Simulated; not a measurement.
## I(V) of Fe(110) / 3.5 Å vacuum / Fe(110)

How does Fe(110) / 3.5 Å vacuum / Fe(110) conduct as the bias rises, and where does the voltage fall?

Program: an electronic-structure code. Level of theory: plane-wave DFT, PBE, PAW files, collinear spin; density and current solved under bias between two reservoirs (Landauer), atoms on ideal sites; PAW set soft_1. Results are calculated unless marked as measured.

### 1. The starting structure

The cell holds 24 atoms: 24 Fe. Cell: a = 2.482 Å, b = 2.482 Å, c = 62.092 Å, α = 90.0°, β = 90.0°, γ = 109.5°. It derives from Fe. Regions: left lead, 12 atoms (12 Fe); right lead, 12 atoms (12 Fe). Vacuum lies along c.

### 2. Parallel moments

The density is solved on a 8×8 mesh with one point along the slab's normal, since vacuum closes the cell; the transmission takes a finer 22×22 mesh, because tunnelling weighs small parts of the zone. The current is taken at 300 K, and the energy step of 0.036 eV resolves that Fermi function; the density is filled with the wider smearing of 0.1 eV, which the coarser mesh needs. The outer part of each lead acts as a reservoir.

Contents of input.yaml:

```yaml
crystal:
  lattice:
    - [1.43325, -2.0269215883, 0.0]
    - [1.43325, 2.0269215883, 0.0]
    - [0.0, 0.0, 62.092274942]
  atoms:
    - { symbol: Fe, position: [0.0, 0.0, 0.112735441], spin: 3.0 }
    - { symbol: Fe, position: [0.5, 0.5, 0.1453791409], spin: 3.0 }
    - { symbol: Fe, position: [0.0, 0.0, 0.1780228408], spin: 3.0 }
    - { symbol: Fe, position: [0.5, 0.5, 0.2106665407], spin: 3.0 }
    - { symbol: Fe, position: [0.0, 0.0, 0.2433102406], spin: 3.0 }
    - { symbol: Fe, position: [0.5, 0.5, 0.2759539404], spin: 3.0 }
    - { symbol: Fe, position: [0.0, 0.0, 0.3085976403], spin: 3.0 }
    - { symbol: Fe, position: [0.5, 0.5, 0.3412413402], spin: 3.0 }
    - { symbol: Fe, position: [0.0, 0.0, 0.3738850401], spin: 3.0 }
    - { symbol: Fe, position: [0.5, 0.5, 0.40652874], spin: 3.0 }
    - { symbol: Fe, position: [0.0, 0.0, 0.4391724399], spin: 3.0 }
    - { symbol: Fe, position: [0.5, 0.5, 0.4718161397], spin: 3.0 }
    - { symbol: Fe, position: [0.5, 0.5, 0.5281838603], spin: 3.0 }
    - { symbol: Fe, position: [0.0, 0.0, 0.5608275601], spin: 3.0 }
    - { symbol: Fe, position: [0.5, 0.5, 0.59347126], spin: 3.0 }
    - { symbol: Fe, position: [0.0, 0.0, 0.6261149599], spin: 3.0 }
    - { symbol: Fe, position: [0.5, 0.5, 0.6587586598], spin: 3.0 }
    - { symbol: Fe, position: [0.0, 0.0, 0.6914023597], spin: 3.0 }
    - { symbol: Fe, position: [0.5, 0.5, 0.7240460596], spin: 3.0 }
    - { symbol: Fe, position: [0.0, 0.0, 0.7566897594], spin: 3.0 }
    - { symbol: Fe, position: [0.5, 0.5, 0.7893334593], spin: 3.0 }
    - { symbol: Fe, position: [0.0, 0.0, 0.8219771592], spin: 3.0 }
    - { symbol: Fe, position: [0.5, 0.5, 0.8546208591], spin: 3.0 }
    - { symbol: Fe, position: [0.0, 0.0, 0.887264559], spin: 3.0 }
magnetization:
  spin_polarized: true
kpoints:
  mp_grid: { grid: [8, 8, 1] }
hamiltonian:
  xc: pbe
  pseudopotentials: { kind: paw, paw: { folder: soft_1 } }
scf:
  occupations: { method: fermi_dirac, width: 0.1 }
  max_iter: 80
output:
  current_voltage:
    leads: [[5, 7], [17, 19]]
    bias: [0.2, 0.5, 1.0]
    kmesh: [22, 22]
    de: 0.036
    electrode_ends: [11, 12]
  write_potential: true
  write_density: true
  volumetric_format: npy
```

On the command line:

```
$ dft run input.yaml --threads 4 --pin off --max-ram 15360MiB --backend cpu --events-out ev --progress --plain --runs-dir out
```

Numbers of over 12 decimals in the logs are rounded to 6 here.

The program printed:

```text
Engine: dft, aarch64-unknown-linux-gnu
Pseudopotentials: kind: paw
Pseudopotential: Fe, paw, valence charge 16, recommended cutoff 420 eV (normal), soft_1/Fe.paw
Functional definition: PBE
  parameter kappa = 0.804
  parameter beta = 0.066725
  exchange = pbe_x(kappa = kappa, mu = beta*pi^2/3)
  correlation = pbe_c(beta = beta)
Crystal: 24 atoms, lattice volume = 360.767 Å³
Basis set: ecut = 420 eV, 7029 PW (Γ)
Bands: 274, of which v1, the nominal top of the filled ones, is band 192 counted from 1 (191 counted from 0)
Symmetry: 8 space group operations
Space group: Cmmm (ITA 65), of the structure as read, at distance tolerance 7.1e-5 Å
Magnetic group: BNS 65.481 (UNI 579), of the structure as read, at distance tolerance 7.1e-5 Å
k-points: 21 of 64
Non-local potential: Fe, projectors of the file, l = 0: 3, l = 1: 2, l = 2: 3, l = 3: 1
PAW form: soft (Blöchl's): semilocal exchange-correlation on the pseudo side does not see the compensation charge
PAW one-centre angular grid: Fe, 590 points (default); XC on 64 Gauss nodes
Initial density: superposition of atomic densities (neutral atoms: chi_scale 0, normalization atom)
Starting moments: Σ|m| = 72 μB on 24 of 24 sites
Initial wavefunctions: pseudopotential atomic-orbital guess
Functional: x = pbe(κ = 0.804, μ = 0.219515), c = pbe(β = 0.066725)
SCF iter   1: F=—  HF=-107527.079836 eV  |F-HF|=—  |Δ(HF+E_count)|=         —  Δρ=8.01e-2 (↑8.01e-2 ↓4.53e-2)  dr2=7.10e1  dr2_m=7.04e0  M=56.632 μB ∫|m|=57.518 μB  β_m=0.30  ethr=3.10e-3  ⟨swp⟩=6.5  Hψ=45248  notcnv=0  defer=865
Mixer restart at iter 1: flushing history
preconditioner: auto → LDOS  [metal: Δε(μ)=0.007 eV  Ē_g=7.867 eV  σ=0.100 eV  W_gap=0.02  n_scr=106 (ndim 8)  ℏωp=27.1 eV  f_vac=0.180  D(μ)=28.68/eV (n_scr^D=372)]
spin=Collinear: LDOS preconditioning applied to the charge; magnetization (m = ρ↑ − ρ↓) channel mixes plain (no charge-response kernel on spin).
SCF iter   2: F=—  HF=-107515.317211 eV  |F-HF|=—  |Δ(HF+E_count)|=    1.18e1  Δρ=2.28e-2 (↑1.49e-2 ↓2.28e-2)  dr2=9.13e0  dr2_m=9.02e-1  M=59.824 μB ∫|m|=61.297 μB  β_m=0.31  ethr=3.10e-3  ⟨swp⟩=2.9  Hψ=20765  notcnv=0  defer=1489
SCF iter   3: F=—  HF=-107521.455499 eV  |F-HF|=—  |Δ(HF+E_count)|=    6.14e0  Δρ=1.60e-2 (↑1.16e-2 ↓1.60e-2)  dr2=6.05e-1  dr2_m=5.66e-1  M=58.336 μB ∫|m|=60.109 μB  β_m=0.41  ethr=2.38e-3  ⟨swp⟩=2.6  Hψ=14747  notcnv=0  defer=1488
SCF iter   4: F=—  HF=-107526.464221 eV  |F-HF|=—  |Δ(HF+E_count)|=    5.01e0  Δρ=9.08e-3 (↑7.04e-3 ↓9.08e-3)  dr2=5.14e-1  dr2_m=1.89e-1  M=57.204 μB ∫|m|=59.524 μB  β_m=0.71  ethr=1.58e-4  ⟨swp⟩=3.6  Hψ=24878  notcnv=0  defer=1508
SCF iter   5: F=—  HF=-107528.424680 eV  |F-HF|=—  |Δ(HF+E_count)|=    1.96e0  Δρ=5.02e-3 (↑5.02e-3 ↓4.08e-3)  dr2=2.22e-1  dr2_m=1.47e-2  M=56.939 μB ∫|m|=59.712 μB  β_m=0.64  ethr=1.34e-4  ⟨swp⟩=2.1  Hψ=17287  notcnv=0  defer=1517
SCF iter   6: F=—  HF=-107528.602271 eV  |F-HF|=—  |Δ(HF+E_count)|=   1.78e-1  Δρ=1.99e-3 (↑1.99e-3 ↓1.61e-3)  dr2=1.30e-1  dr2_m=1.40e-3  M=56.563 μB ∫|m|=59.480 μB  β_m=0.60  ethr=5.78e-5  ⟨swp⟩=2.0  Hψ=19078  notcnv=0  defer=1524
SCF iter   7: F=—  HF=-107528.595070 eV  |F-HF|=—  |Δ(HF+E_count)|=   7.20e-3  Δρ=1.04e-3 (↑1.04e-3 ↓4.94e-4)  dr2=3.81e-2  dr2_m=1.39e-3  M=56.334 μB ∫|m|=59.287 μB  β_m=0.63  ethr=3.38e-5  ⟨swp⟩=2.1  Hψ=16086  notcnv=0  defer=1523
SCF iter   8: F=—  HF=-107528.596205 eV  |F-HF|=—  |Δ(HF+E_count)|=   1.14e-3  Δρ=1.31e-3 (↑1.31e-3 ↓3.21e-4)  dr2=6.55e-3  dr2_m=1.18e-3  M=56.257 μB ∫|m|=59.203 μB  β_m=0.53  ethr=9.92e-6  ⟨swp⟩=2.1  Hψ=14317  notcnv=0  defer=1524
SCF iter   9: F=—  HF=-107528.596891 eV  |F-HF|=—  |Δ(HF+E_count)|=   6.86e-4  Δρ=1.94e-4 (↑1.62e-4 ↓1.94e-4)  dr2=3.32e-4  dr2_m=6.22e-5  M=56.323 μB ∫|m|=59.254 μB  β_m=0.49  ethr=1.70e-6  ⟨swp⟩=2.7  Hψ=19433  notcnv=0  defer=1523
SCF iter  10: F=—  HF=-107528.596892 eV  |F-HF|=—  |Δ(HF+E_count)|=   9.65e-7  Δρ=1.32e-4 (↑1.32e-4 ↓8.93e-5)  dr2=8.86e-5  dr2_m=3.55e-5  M=56.310 μB ∫|m|=59.239 μB  β_m=0.53  ethr=8.65e-8  ⟨swp⟩=2.4  Hψ=16223  notcnv=0  defer=1523
SCF iter  11: F=—  HF=-107528.596910 eV  |F-HF|=—  |Δ(HF+E_count)|=   1.77e-5  Δρ=9.14e-5 (↑9.14e-5 ↓2.40e-5)  dr2=2.55e-5  dr2_m=7.81e-6  M=56.302 μB ∫|m|=59.229 μB  β_m=0.59  ethr=2.31e-8  ⟨swp⟩=2.0  Hψ=14217  notcnv=0  defer=1523
SCF iter  12: F=—  HF=-107528.596955 eV  |F-HF|=—  |Δ(HF+E_count)|=   4.55e-5  Δρ=2.93e-5 (↑2.93e-5 ↓1.20e-5)  dr2=5.12e-6  dr2_m=6.66e-7  M=56.307 μB ∫|m|=59.230 μB  β_m=0.52  ethr=6.63e-9  ⟨swp⟩=2.6  Hψ=19848  notcnv=0  defer=1522
SCF iter  13: F=—  HF=-107528.596955 eV  |F-HF|=—  |Δ(HF+E_count)|=   5.09e-7  Δρ=9.95e-6 (↑9.95e-6 ↓6.73e-6)  dr2=4.53e-7  dr2_m=1.79e-7  M=56.306 μB ∫|m|=59.230 μB  β_m=0.65  ethr=1.33e-9  ⟨swp⟩=2.5  Hψ=17554  notcnv=0  defer=1522
SCF iter  14: F=—  HF=-107528.596955 eV  |F-HF|=—  |Δ(HF+E_count)|=   1.38e-7  Δρ=8.13e-6 (↑8.13e-6 ↓3.68e-6)  dr2=2.74e-7  dr2_m=6.07e-8  M=56.306 μB ∫|m|=59.230 μB  β_m=0.61  ethr=1.18e-10  ⟨swp⟩=3.3  Hψ=21275  notcnv=0  defer=1522
SCF iter  15: F=—  HF=-107528.596955 eV  |F-HF|=—  |Δ(HF+E_count)|=  9.60e-10  Δρ=3.38e-6 (↑3.38e-6 ↓1.99e-6)  dr2=1.00e-7  dr2_m=1.38e-8  M=56.306 μB ∫|m|=59.229 μB  β_m=0.58  ethr=7.13e-11  ⟨swp⟩=2.3  Hψ=18051  notcnv=0  defer=1522
SCF iter  16: F=-107528.596955 eV  HF=-107528.596955 eV  |F-HF|=8.49e-8  |Δ(HF+E_count)|=   3.29e-9  Δρ=1.73e-6 (↑1.73e-6 ↓8.00e-7)  dr2=8.59e-8  dr2_m=1.71e-9  M=56.306 μB ∫|m|=59.229 μB  ethr=2.60e-11  ⟨swp⟩=11.9  Hψ=61429  notcnv=0
SCF 1 converged in 16 iterations: F = -107528.596955 eV  dr2 = 8.59e-8
  greatest PAW one-centre occupation: 1.001 electrons in one spin orbital (limit 2), on the Fe atom at site 12 (counted from 0), in its partial waves of l = 1
bias +0 V, iteration  1: dr2 1.90e-1 eV, mean Fermi level 12.8746 eV
bias +0 V, iteration  2: dr2 9.50e-2 eV, mean Fermi level 12.8772 eV
bias +0 V, iteration  3: dr2 2.10e-3 eV, mean Fermi level 12.8731 eV
bias +0 V, iteration  4: dr2 1.03e-3 eV, mean Fermi level 12.8777 eV
bias +0 V, iteration  5: dr2 2.09e-4 eV, mean Fermi level 12.8767 eV
bias +0 V, iteration  6: dr2 1.79e-4 eV, mean Fermi level 12.8780 eV
bias +0 V, iteration  7: dr2 1.37e-5 eV, mean Fermi level 12.8771 eV
bias +0 V, iteration  8: dr2 1.07e-5 eV, mean Fermi level 12.8777 eV
bias +0 V, iteration  9: dr2 7.12e-6 eV, mean Fermi level 12.8776 eV
bias +0 V, iteration 10: dr2 3.56e-6 eV, mean Fermi level 12.8777 eV
bias +0 V, iteration 11: dr2 1.82e-6 eV, mean Fermi level 12.8776 eV
bias +0 V, iteration 12: dr2 1.60e-7 eV, mean Fermi level 12.8777 eV
bias +0 V, iteration 13: dr2 6.40e-8 eV, mean Fermi level 12.8776 eV
bias +0.2 V, iteration  1: dr2 1.48e2 eV, mean Fermi level 12.8835 eV
bias +0.2 V, iteration  2: dr2 6.23e1 eV, mean Fermi level 12.8796 eV
bias +0.2 V, iteration  3: dr2 4.03e-2 eV, mean Fermi level 12.8793 eV
bias +0.2 V, iteration  4: dr2 1.11e-1 eV, mean Fermi level 12.8739 eV
bias +0.2 V, iteration  5: dr2 2.32e-2 eV, mean Fermi level 12.8828 eV
bias +0.2 V, iteration  6: dr2 4.80e-2 eV, mean Fermi level 12.8756 eV
bias +0.2 V, iteration  7: dr2 2.61e-3 eV, mean Fermi level 12.8769 eV
bias +0.2 V, iteration  8: dr2 5.63e-4 eV, mean Fermi level 12.8772 eV
bias +0.2 V, iteration  9: dr2 4.61e-3 eV, mean Fermi level 12.8776 eV
bias +0.2 V, iteration 10: dr2 8.31e-4 eV, mean Fermi level 12.8770 eV
bias +0.2 V, iteration 11: dr2 3.57e-4 eV, mean Fermi level 12.8771 eV
bias +0.2 V, iteration 12: dr2 9.59e-6 eV, mean Fermi level 12.8772 eV
bias +0.2 V, iteration 13: dr2 4.87e-6 eV, mean Fermi level 12.8772 eV
bias +0.2 V, iteration 14: dr2 3.31e-6 eV, mean Fermi level 12.8772 eV
bias +0.2 V, iteration 15: dr2 1.58e-6 eV, mean Fermi level 12.8772 eV
bias +0.2 V, iteration 16: dr2 1.63e-7 eV, mean Fermi level 12.8772 eV
bias +0.2 V, iteration 17: dr2 2.17e-7 eV, mean Fermi level 12.8772 eV
bias +0.2 V, iteration 18: dr2 9.54e-8 eV, mean Fermi level 12.8772 eV
bias +0.5 V, iteration  1: dr2 4.16e1 eV, mean Fermi level 12.8805 eV
bias +0.5 V, iteration  2: dr2 1.26e1 eV, mean Fermi level 12.8755 eV
bias +0.5 V, iteration  3: dr2 1.55e0 eV, mean Fermi level 12.8806 eV
bias +0.5 V, iteration  4: dr2 1.57e-2 eV, mean Fermi level 12.8716 eV
bias +0.5 V, iteration  5: dr2 3.27e-3 eV, mean Fermi level 12.8780 eV
bias +0.5 V, iteration  6: dr2 9.36e-4 eV, mean Fermi level 12.8759 eV
bias +0.5 V, iteration  7: dr2 7.34e-4 eV, mean Fermi level 12.8771 eV
bias +0.5 V, iteration  8: dr2 9.11e-5 eV, mean Fermi level 12.8770 eV
bias +0.5 V, iteration  9: dr2 1.43e-4 eV, mean Fermi level 12.8767 eV
bias +0.5 V, iteration 10: dr2 7.95e-5 eV, mean Fermi level 12.8768 eV
bias +0.5 V, iteration 11: dr2 5.23e-5 eV, mean Fermi level 12.8768 eV
bias +0.5 V, iteration 12: dr2 5.84e-6 eV, mean Fermi level 12.8768 eV
bias +0.5 V, iteration 13: dr2 3.80e-7 eV, mean Fermi level 12.8768 eV
bias +0.5 V, iteration 14: dr2 1.04e-7 eV, mean Fermi level 12.8768 eV
bias +0.5 V, iteration 15: dr2 4.39e-7 eV, mean Fermi level 12.8768 eV
bias +0.5 V, iteration 16: dr2 5.04e-8 eV, mean Fermi level 12.8768 eV
bias +1 V, iteration  1: dr2 1.82e-1 eV, mean Fermi level 12.8791 eV
bias +1 V, iteration  2: dr2 6.37e-2 eV, mean Fermi level 12.8748 eV
bias +1 V, iteration  3: dr2 1.90e-2 eV, mean Fermi level 12.8779 eV
bias +1 V, iteration  4: dr2 1.59e-2 eV, mean Fermi level 12.8725 eV
bias +1 V, iteration  5: dr2 1.06e-3 eV, mean Fermi level 12.8754 eV
bias +1 V, iteration  6: dr2 8.44e-4 eV, mean Fermi level 12.8766 eV
bias +1 V, iteration  7: dr2 2.23e-4 eV, mean Fermi level 12.8758 eV
bias +1 V, iteration  8: dr2 1.08e-4 eV, mean Fermi level 12.8759 eV
bias +1 V, iteration  9: dr2 1.92e-5 eV, mean Fermi level 12.8757 eV
bias +1 V, iteration 10: dr2 1.74e-5 eV, mean Fermi level 12.8757 eV
bias +1 V, iteration 11: dr2 1.94e-6 eV, mean Fermi level 12.8758 eV
bias +1 V, iteration 12: dr2 1.31e-6 eV, mean Fermi level 12.8757 eV
bias +1 V, iteration 13: dr2 3.54e-7 eV, mean Fermi level 12.8757 eV
bias +1 V, iteration 14: dr2 3.19e-7 eV, mean Fermi level 12.8757 eV
bias +1 V, iteration 15: dr2 1.02e-7 eV, mean Fermi level 12.8757 eV
bias +1 V, iteration 16: dr2 5.85e-8 eV, mean Fermi level 12.8757 eV
transmission: 825 of 8246 steps passed
transmission: 1655 of 8246 steps passed
[...]
transmission: 8778 of 8778 steps passed
WARN: The output density's exchange-correlation potential varies sharply where the density is thin. Do not read a vacuum level from v_tot or v_xc, or from such a field of the output density. On a cell that repeats whose density bears no net charge and no dipole along the vacuum's axis use v_es (v_loc + v_h of the components); under efield.dipole_correction with no amplitude use v_es + v_field, which holds any externa [...]
SCF converged after 16 iterations
Magnetization: 56.3058 μB (220.1529 up, 163.8471 down)
Absolute magnetization: 59.2321 μB (∫|ρ↑−ρ↓|, with the PAW one-centre terms)
Spin contamination: 1.0333 ħ² per cell (⟨S²⟩ above its minimum at these occupations)
Per-site moments (μB) at R_I (Å): [(2.650150, 1.024016), (2.416177, 1.024016), (2.316455, 1.024016), (2.295628, 1.024016), (2.297074, 1.024015), (2.305320, 1.024015), (2.301965, 1.024016), (2.296562, 1.024016), (2.297370, 1.024016), (2.322301, 1.024016), (2.418961, 1.024015), (2.713215, 1.024015), (2.713215, 1.024015), (2.418961, 1.024015), (2.322301, 1.024016), (2.297370, 1.024016), (2.296562, 1.024016), (2.301965, 1.024016), (2.305320, 1.024015), (2.297074, 1.024015), (2.295628, 1.024016), (2.316455, 1.024016), (2.416177, 1.024016), (2.650150, 1.024016)]
Free energy (F): -107528.596955 eV
Harris-Foulkes:  -107528.596955 eV  (|F-HF|=8.49e-8)
Internal energy: -107527.722937 eV  (E = F + TS)
E sigma→0 (E₀):  -107528.159946 eV
Entropy (-TS):   -0.874018 eV (-36.417 meV/atom)
Fermi energy:    12.870848 eV
--- Per-component energies (eV) ---
  E_band       = -7221.631984
  E_kinetic    = 7903.771603
  E_local      = -845251.015464  (includes V_loc(G=0)·N_el)
  E_nonlocal   = 6961.623579
  E_hartree    = 417185.824155
  E_xc         = -2642.041978
  E_vxc        = -3392.837059  (∫ρ·V_xc dr)
  E_paw        = -33173.044584  (= ΣΔE_a)
  E_vpaw       = -7815.079289  (= ΣTr[D̂ρ^β])
  E_aug_tail   = -0.025580  (compensation charges beyond the density's cutoff)
  E_ewald      = 341487.185331
  E_smearing   = -0.874018  (= −TS)
  E_closure    = -0.000000  (closes the sum)
  Σ components = -107528.596955   (vs F -107528.596955, Δ=0.00e0)
--- Band table (eV; the first three rows and the last of 42) ---
  k-point 0 ↑: bands = [... 188 lower, 11.6807, 11.7061, 11.7187, 11.7189, 11.7389, 11.7389, 11.7418, 11.7485, ... 78 higher]
  k-point 1 ↑: bands = [... 188 lower, 11.5849, 11.5978, 11.6270, 11.6403, 11.6433, 11.6497, 11.6504, 11.6608, ... 78 higher]
  k-point 2 ↑: bands = [... 188 lower, 11.6402, 11.6666, 11.6709, 11.6816, 11.7014, 11.7178, 11.7206, 11.7370, ... 78 higher]
  k-point 20 ↓: bands = [... 188 lower, 15.0066, 15.0446, 15.1416, 15.1459, 15.1646, 15.1776, 15.2227, 15.2265, ... 78 higher]
--- Current–voltage curve ---
  leads      : [5, 7] from 7.00 to 29.30 and [17, 19] from 32.80 to 55.09 Å, reservoirs outside 21.19 and 40.90
  electrodes : end at 29.30 and 32.80 Å
  density    : 288 bands, filled at a thermal energy of 1.000e-1 eV; current at 300 K
  bias (V)   current (A)   every other point   every other energy   edges, levels   drop (V)   electrons moved   misfit (meV)   iterations
        +0      0.0000e0            0.0000e0             0.0000e0        0.0000e0     +0.000            0.00e0           54.3   13
      +0.2     3.6789e-6           3.8226e-6            3.6897e-6       4.6975e-8     +0.169           3.54e-4           69.7   18
      +0.5     8.6713e-6           8.7055e-6            8.6823e-6       4.9102e-8     +0.430           1.40e-3           86.7   16
        +1     1.6403e-5           1.6547e-5            1.6398e-5       9.9484e-8     +0.861           5.77e-3          105.8   16
  At 0 V the conductance is 1.9419e-5 S, 3.3422e14 S/m².
```

Elapsed: 60 min, on 4 threads of Arm Neoverse V2, shared host; peak memory 5.5 GiB.

Reading the cycles: dr2 is the Hartree energy of the density residual (eV), the measure of convergence; HF is the Harris–Foulkes estimate of the energy, which meets the free energy F at convergence.

This step gave:

```yaml
free_energy: -107528.5970 eV
energy_at_zero_smearing: -107528.1599 eV
fermi_energy: 12.87 eV
magnetization: 56.31 μB
absolute_magnetization: 59.23 μB
conductance_at_0_v: 3.34e14 S/m²
conductance_at_0_v_per_cell: 0.2506 G₀
current_at_0p2_v: 3.68e-6 A
voltage_drop_at_0p2_v: 0.1685 V
current_at_0p5_v: 8.67e-6 A
voltage_drop_at_0p5_v: 0.4303 V
current_at_1_v: 1.64e-5 A
voltage_drop_at_1_v: 0.8611 V
cell_area: 5.810 Å²
i_v_at_the_lowest_positive_bias_per_cell: 0.2374 G₀
```

Cell area 5.810 Å². The current through one cell by bias:

```tsv
bias (V)	I (μA)	current ampere up (μA)	current_ampere down (μA)
0.000	0	0	0
0.200	3.68	2.92	0.759
0.500	8.67	7.05	1.62
1.000	16.4	13.6	2.77
```

Curves for up to five of the biases; the window between the two Fermi levels is ±V/2. Table of transmission per spin, zone mean, spin up by energy, zero at the mean Fermi level; read off at these points:

```tsv
energy (eV)	0 V	0.2 V	0.5 V	1 V
-0.792	-	-	-	0.272
-0.720	-	-	-	0.228
-0.648	-	-	-	0.283
-0.612	-	-	-	0.305
-0.540	-	-	0.326	0.308
-0.468	-	-	0.336	0.328
-0.396	-	-	0.358	0.306
-0.360	-	0.374	0.336	0.296
-0.288	0.375	0.382	0.360	0.319
-0.216	0.392	0.344	0.357	0.332
-0.180	0.393	0.359	0.341	0.335
-0.144	0.382	0.373	0.338	0.331
-0.108	0.395	0.366	0.339	0.337
-0.036	0.386	0.377	0.366	0.347
0.000	0.386	0.386	0.363	0.352
0.036	0.383	0.380	0.367	0.356
0.108	0.386	0.372	0.379	0.356
0.144	0.399	0.380	0.379	0.359
0.216	0.403	0.385	0.384	0.376
0.288	0.415	0.398	0.385	0.386
0.360	-	0.403	0.402	0.397
0.396	-	-	0.399	0.387
0.468	-	-	0.417	0.391
0.540	-	-	0.418	0.396
0.612	-	-	-	0.401
0.648	-	-	-	0.404
0.720	-	-	-	0.415
0.792	-	-	-	0.422
```

Curves for up to five of the biases; the window between the two Fermi levels is ±V/2. Transmission per spin, zone mean, spin down against energy, zero at the mean Fermi level; read off at these points:

```tsv
energy (eV)	0 V	0.2 V	0.5 V	1 V
-0.792	-	-	-	0.112
-0.684	-	-	-	0.0929
-0.576	-	-	-	0.0844
-0.468	-	-	0.172	0.0885
-0.324	-	0.198	0.166	0.0768
-0.216	0.181	0.152	0.115	0.0687
-0.108	0.128	0.113	0.0865	0.0968
-0.036	0.127	0.0938	0.0959	0.0813
0.000	0.112	0.0879	0.0935	0.0679
0.108	0.0867	0.0814	0.0623	0.0655
0.180	0.116	0.0881	0.0655	0.0553
0.216	0.102	0.0740	0.0400	0.0469
0.324	-	0.0675	0.0260	0.0586
0.468	-	-	0.0596	0.0605
0.576	-	-	-	0.0538
0.684	-	-	-	0.0777
0.792	-	-	-	0.120
```

Open channels of the leads at 0 V, zone mean against energy, zero at the Fermi level:

```tsv
energy (eV)	channels left up	channels_left down	channels right up	channels_right down
-0.288	1.43	0.829	1.43	0.829
-0.252	1.47	0.711	1.47	0.711
-0.216	1.5	0.715	1.5	0.715
-0.180	1.47	0.686	1.47	0.686
-0.144	1.41	0.628	1.41	0.628
-0.108	1.39	0.649	1.39	0.649
-0.072	1.37	0.632	1.37	0.632
-0.036	1.37	0.595	1.37	0.595
0.000	1.30	0.545	1.30	0.545
0.036	1.26	0.492	1.26	0.492
0.072	1.10	0.517	1.10	0.517
0.108	0.981	0.446	0.981	0.446
0.144	0.932	0.504	0.932	0.504
0.180	0.851	0.525	0.851	0.525
0.216	0.775	0.525	0.775	0.525
0.252	0.709	0.521	0.709	0.521
0.288	0.688	0.521	0.688	0.521
```

The Hartree potential energy less that at 0 V, planar mean by z:

```tsv
z (Å)	0.2 V (eV)	0.5 V (eV)	1 V (eV)
0	-3.0e-4	5.0e-4	0.0017
2	0.0383	0.0972	0.196
4	0.0765	0.193	0.387
6	0.101	0.253	0.507
8	0.0996	0.249	0.498
10	0.0980	0.246	0.492
12	0.0956	0.240	0.483
14	0.0921	0.232	0.467
16	0.0886	0.223	0.447
18	0.0849	0.214	0.427
20	0.0837	0.211	0.416
22	0.0820	0.205	0.403
24	0.0807	0.202	0.393
26	0.0729	0.183	0.362
28	0.0619	0.162	0.332
30	0.0198	0.0914	0.303
32	-0.00802	-0.0196	-0.0624
34	-0.0609	-0.161	-0.321
36	-0.0732	-0.192	-0.391
38	-0.0804	-0.209	-0.426
40	-0.0811	-0.211	-0.434
42	-0.0835	-0.217	-0.442
44	-0.0858	-0.221	-0.448
46	-0.0892	-0.226	-0.458
48	-0.0929	-0.234	-0.472
50	-0.0962	-0.241	-0.483
52	-0.0989	-0.247	-0.495
54	-0.101	-0.251	-0.502
56	-0.102	-0.255	-0.510
58	-0.0788	-0.196	-0.393
60	-0.0407	-0.101	-0.202
```

The biased cycles converged, and the potential of a lead differs from one period to the next by at most 106 meV, more than the few hundredths of an eV wanted.

By hand: at 1 V the transmission averages 0.212 per spin between −V/2 and V/2, so I ≈ G0 T V = 7.748×10⁻⁵ S × 0.212 × 1 V = 1.6e-5 A, against 1.6e-5 A from the program's sum.

(Part 1 of 2 ends here.)

[Logs are printed without paths, hosts, clocks, repeated set-up lines and the standing remarks that a program may print on its own settings, such as how far it seeks lower states.]

[Hosts, paths, dates, database ids (printed as entryN), source tags and the programs' standing remarks are cut or masked in the printed files.]
